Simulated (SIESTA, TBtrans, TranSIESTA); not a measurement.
# Transport through 3 layers of MgO(001) between Au(100) leads, part 5 of 5

How does 3 layers of MgO(001) between Au(100) leads carry current as the voltage rises? The current runs along the third cell vector; the first and last atoms are layers of the leads.

SIESTA 5.4.2, TranSIESTA 5.4.2 and TBtrans 5.4.2; PBE, numerical atomic orbitals (DZP), PseudoDojo norm-conserving files converted to PSML; Green functions with half-infinite leads (the session's first sound run).

So far, transmission at the Fermi level: step 4 (transmission at zero bias, case first run) 0.00749; step 6 (bias -0.3 V) 0.00751; step 8 (bias -0.6 V) 0.00758; step 11 (bias -0.9 V) 0.00770.

### 14. Self-consistent junction, 0 V: weight = 0.2 and history = 6

This step: PBE, numerical atomic orbitals (DZP), PseudoDojo norm-conserving files converted to PSML; open system by non-equilibrium Green functions (TranSIESTA 5.4.2).

Changed here: weight 0.2, history 6. The mixing changes the road to self-consistency and should leave the result alone.

File DEV.fdf:

```
SystemLabel DEV
NumberOfAtoms 19
NumberOfSpecies 3
%block ChemicalSpeciesLabel
  1 79 Au
  2 8 O
  3 12 Mg
%endblock ChemicalSpeciesLabel
LatticeConstant 1.0 Ang
%block LatticeVectors
  2.948635 0.000000 0.000000
  0.000000 2.948635 0.000000
  0.000000 0.000000 34.460000
%endblock LatticeVectors
AtomicCoordinatesFormat Ang
%block AtomicCoordinatesAndAtomicSpecies
  0.000000 0.000000 1.042500 1
  1.474318 1.474318 3.127500 1
  0.000000 0.000000 5.212500 1
  1.474318 1.474318 7.297500 1
  0.000000 0.000000 9.382500 1
  1.474318 1.474318 11.467500 1
  1.474318 1.474318 14.067500 2
  0.000000 0.000000 14.067500 3
  0.000000 0.000000 16.187500 2
  1.474318 1.474318 16.187500 3
  1.474318 1.474318 18.307500 2
  0.000000 0.000000 18.307500 3
  1.474318 1.474318 20.907500 1
  0.000000 0.000000 22.992500 1
  1.474318 1.474318 25.077500 1
  0.000000 0.000000 27.162500 1
  1.474318 1.474318 29.247500 1
  0.000000 0.000000 31.332500 1
  1.474318 1.474318 33.417500 1
%endblock AtomicCoordinatesAndAtomicSpecies
XC.Functional GGA
XC.Authors PBE
PAO.BasisSize DZP
PAO.EnergyShift 0.01 Ry
PAO.SplitNorm 0.15
Mesh.Cutoff 300 Ry
ElectronicTemperature 300 K
Spin non-polarized
MaxSCFIterations 200
SCF.MustConverge true
SCF.DM.Tolerance 0.002
SCF.H.Tolerance 0.03 eV
TS.SCF.DM.Tolerance 0.0001
TS.SCF.H.Tolerance 2.205e-04 Ry
SCF.Mixer.Method Pulay
SCF.Mixer.Weight 0.2
SCF.Mixer.History 6
WriteMullikenPop 1
%block kgrid.MonkhorstPack
  10 0 0 0.0
  0 10 0 0.0
  0 0 2 0.0
%endblock kgrid.MonkhorstPack
%block TS.Elecs
  Left
  Right
%endblock TS.Elecs
%block TS.Elec.Left
  HS ELEC.TSHS
  DM-init bulk
  chemical-potential Left
  semi-inf-direction -A3
  electrode-position 1
  bulk true
  Eta 0.0001 eV
  Out-of-core true
  tbt.Out-of-core false
%endblock TS.Elec.Left
%block TS.Elec.Right
  HS ELEC.TSHS
  DM-init bulk
  chemical-potential Right
  semi-inf-direction +A3
  electrode-position end -1
  bulk true
  Eta 0.0001 eV
  Out-of-core true
  tbt.Out-of-core false
%endblock TS.Elec.Right
%block TS.ChemPots
  Left
  Right
%endblock TS.ChemPots
%block TS.ChemPot.Left
  mu V/2
  contour.eq
    begin
      C-Left
      T-Left
    end
%endblock TS.ChemPot.Left
%block TS.Contour.C-Left
  part circle
  from -130.0 eV + V/2 to -10 kT + V/2
  points 40
  method g-legendre
%endblock TS.Contour.C-Left
%block TS.Contour.T-Left
  part tail
  from prev to inf
  points 10
  method g-fermi
%endblock TS.Contour.T-Left
%block TS.ChemPot.Right
  mu -V/2
  contour.eq
    begin
      C-Right
      T-Right
    end
%endblock TS.ChemPot.Right
%block TS.Contour.C-Right
  part circle
  from -130.0 eV - V/2 to -10 kT - V/2
  points 40
  method g-legendre
%endblock TS.Contour.C-Right
%block TS.Contour.T-Right
  part tail
  from prev to inf
  points 10
  method g-fermi
%endblock TS.Contour.T-Right
TS.Elecs.Neglect.Principal true
TS.Contours.Eq.Pole 2.5 eV
%block TS.Contours.nEq
  neq
%endblock TS.Contours.nEq
%block TS.Contour.nEq.neq
  part line
  from -|V|/2 - 5 kT to |V|/2 + 5 kT
  delta 0.02 eV
  method mid-rule
%endblock TS.Contour.nEq.neq
Diag.ParallelOverK true
SaveElectrostaticPotential true
DM.UseSaveDM true
SolutionMethod transiesta
TS.Voltage 0 eV
TS.SCF.dQ.Converge false
TS.Contours.nEq.Eta 0.005 eV
```

Command:

```
$ OMP_NUM_THREADS=1 mpirun -n 8 siesta DEV.fdf > main.v0.scf0.out
```

Log:

```text
[...]
initatomlists: Number of atoms, orbitals, and projectors:     19   313   388
siesta: k-grid: Number of k-points = 116
ts: Voltage                                         =    0.0000 Volts
Attempting to read DM, EDM from TSDE file... Failed...
Attempting to read DM from file... Failed...
InitMesh: MESH = 32 x 32 x 360 = 368640
[...]
iscf     Eharris(eV)        E_KS(eV)     FreeEng(eV)     dDmax    Ef(eV) dHmax(eV)
[...]
ts-scf:   10   -68385.672478   -68385.683495   -68385.683495  0.000367 -2.226103  0.016641
[...]
ts-scf:   12   -68385.691736   -68385.687879   -68385.687879  0.000098 -2.226103  0.006958
ts-q:   142.424    75.428     0.578    75.428     0.572  0.192E-02
ts-scf:   13   -68385.686102   -68385.686992   -68385.686992  0.000038 -2.226103  0.001111
[...]
SCF Convergence by DM+H criterion
max |DM_out - DM_in|         :     0.0000376296
max |H_out - H_in|      (eV) :     0.0011111973
     Q(TS) - Q(dev)          :     0.0019213204
SCF cycle converged after 13 iterations
Total charge                  [Q]  :    295.00192
Excess charge                [dQ]  :  1.92132E-03
siesta:         Total =  -58612.258036
siesta:         Fermi =      -2.226103
Job completed
```

The job ended after 2.9 min (8 MPI ranks of Arm Neoverse N1, shared host; peak memory 1.6 GiB).

This step gave:

```yaml
excess_charge_of_the_open_region: 0.00192 e
```

The open region is not held to a fixed charge; it ends 0.0019 electron over neutrality, which is small.

### 15. T(E) at 0 V: weight = 0.2 and history = 6

This step: PBE, numerical atomic orbitals (DZP), PseudoDojo norm-conserving files converted to PSML; open system by non-equilibrium Green functions (TBtrans 5.4.2).

File TBT.fdf:

```
TS.Voltage 0 eV
%block TBT.k
  18 0 0 0.0
  0 18 0 0.0
  0 0 1 0.0
%endblock TBT.k
%block TBT.Contour.line
  from -1.02 eV to 1.02 eV
  delta 0.04 eV
  method mid-rule
%endblock TBT.Contour.line
TBT.T.Bulk true
TBT.DOS.Gf true
TBT.T.Eig 0
TBT.Elecs.Eta 0.0001 eV
%include DEV.fdf
```

Command:

```
$ OMP_NUM_THREADS=1 mpirun -n 8 tbtrans TBT.fdf > main.v0.tbt0.out
```

Log:

```text
[set-up: chosen lines alone; mixer, timer, moment and ruler lines and repeats of a warning are left out throughout]
                           *  WELCOME TO TBtrans  *
reinit: Reading from file TBT.fdf
reinit: System Label: DEV
tbt: Number of transport k-points = 164
tbt: Electronic temperature (reference)             =  300.0000 K
tbt: No applied bias
tbt:           >> Electrodes <<
tbt: >> Left
tbt:   Chemical shift                               =    0.000000 eV
tbt:   Electronic temperature                       =  300.000000 K
[...]
tbt:   Electronic temperature                       =  300.000000 K
tbt:   Electrode self-energy imaginary Eta          =  0.1000E-03 eV
ts:              >> TBtrans contour <<
 Left principal cell is perfect!
 Right principal cell is perfect!
Region (11): [A]-device
  [ 5 -- 15 ]
  [ 1 -- 4 ]
  [ 5 -- 6 ]
  [ 16 -- 19 ]
  [ 14 -- 15 ]
Region (4): [TRI] device region
tbt: [memory] sum of electrode and sparse: 4.651 MB
tbt: Estimated file size of DEV.TBT.nc: 10.092 MB
[...]
Currents (ensure entire Fermi function window):
Left -> Right, V [V] / I [A]:  0.00000     V /  0.00000     A
Left -> Right, V [V] / P [W]:  0.00000     V /  0.00000     W
```

Elapsed: 1.8 min, on 8 MPI ranks; peak memory 0.33 GiB.

This step gave:

```yaml
transmission_at_the_fermi_level: 0.007487
thermopower: -2.141 μV/K
```

One spin. The transmission by energy, zero at the Fermi level:

| energy (eV) | transmission |
| --- | --- |
| -1.000 | 0.00765 |
| -0.920 | 0.00749 |
| -0.880 | 0.00742 |
| -0.800 | 0.00731 |
| -0.720 | 0.00722 |
| -0.640 | 0.00715 |
| -0.600 | 0.00712 |
| -0.520 | 0.00709 |
| -0.440 | 0.00708 |
| -0.360 | 0.00708 |
| -0.320 | 0.00708 |
| -0.240 | 0.00712 |
| -0.160 | 0.00721 |
| -0.120 | 0.00727 |
| -0.040 | 0.00741 |
| 0.000 | 0.00749 |
| 0.040 | 0.00758 |
| 0.120 | 0.00780 |
| 0.160 | 0.00792 |
| 0.240 | 0.00822 |
| 0.320 | 0.00859 |
| 0.360 | 0.00881 |
| 0.440 | 0.00921 |
| 0.520 | 0.00978 |
| 0.600 | 0.0105 |
| 0.640 | 0.0109 |
| 0.720 | 0.0118 |
| 0.800 | 0.0129 |
| 0.880 | 0.0142 |
| 0.920 | 0.0150 |
| 1.000 | 0.0169 |

The conductance is 0.00749 G0, within 0.5 % of that of the case first run. The thermopower is negative, since T(E) rises through the Fermi level. Per area that is a resistance of 0.150 Ω µm².

### 16. Current against voltage, case weight 0.2, history 6

This step: PBE, numerical atomic orbitals (DZP), PseudoDojo norm-conserving files converted to PSML; open system by non-equilibrium Green functions (SIESTA post-processed).

Current through one cell, both spins against bias:

| bias (V) | self-consistent (nA) | from the zero-bias transmission (nA) |
| --- | --- | --- |
| 0.000 | 0 | 0 |
| -0.300 | -175 | -175 |
| -0.600 | -357 | -353 |

### 17. Outcome

```
conductance, first run                   : 0.00750 G₀
conductance, weight 0.2, history 6       : 0.00749 G₀
current at -0.9 V, first run             : -0.556 μA
current at -0.6 V, weight 0.2, history 6 : -0.357 μA
```

The junction conducts 0.00750 G0 at zero bias and carries -0.556 μA at -0.9 V. In the case first run the junction passes 0.81 % of what the lead's channels allow, which is tunnelling. At -0.9 V the self-consistent current is 1.0 times what the zero-bias transmission gives. At -0.9 V, 99 % of the bias drops between the leads' faces. The geometry stands as built, unrelaxed; at zero bias the first case bears forces up to 0.70 eV/Å on atoms away from the electrode layers. The transverse mesh and the energy step were not refined, so the conductance is not shown to be converged. TranSIESTA warns that the electrodes have fewer than the 20 k-points along the current that it recommends. The barrier is strained to the lead's lattice, with one termination and registry; semilocal functionals give it too small a gap. Spin-orbit coupling is left out. Of the session's 18 records, 5 are not shown: repeated electrode runs and relaxations, cycles of the same form as earlier ones, some side tests of settings, or summaries that rest on unsound runs.

[Logs are printed without paths, hosts, clocks, repeated set-up lines and the standing remarks that a program may print on its own settings, such as how far it seeks lower states.]

[Hosts, paths, dates, database ids (printed as entryN), source tags and the programs' standing remarks are cut or masked in the printed files.]

[The hand estimate by Mott's formula is printed only where it lies within 25 % of the full integral.]
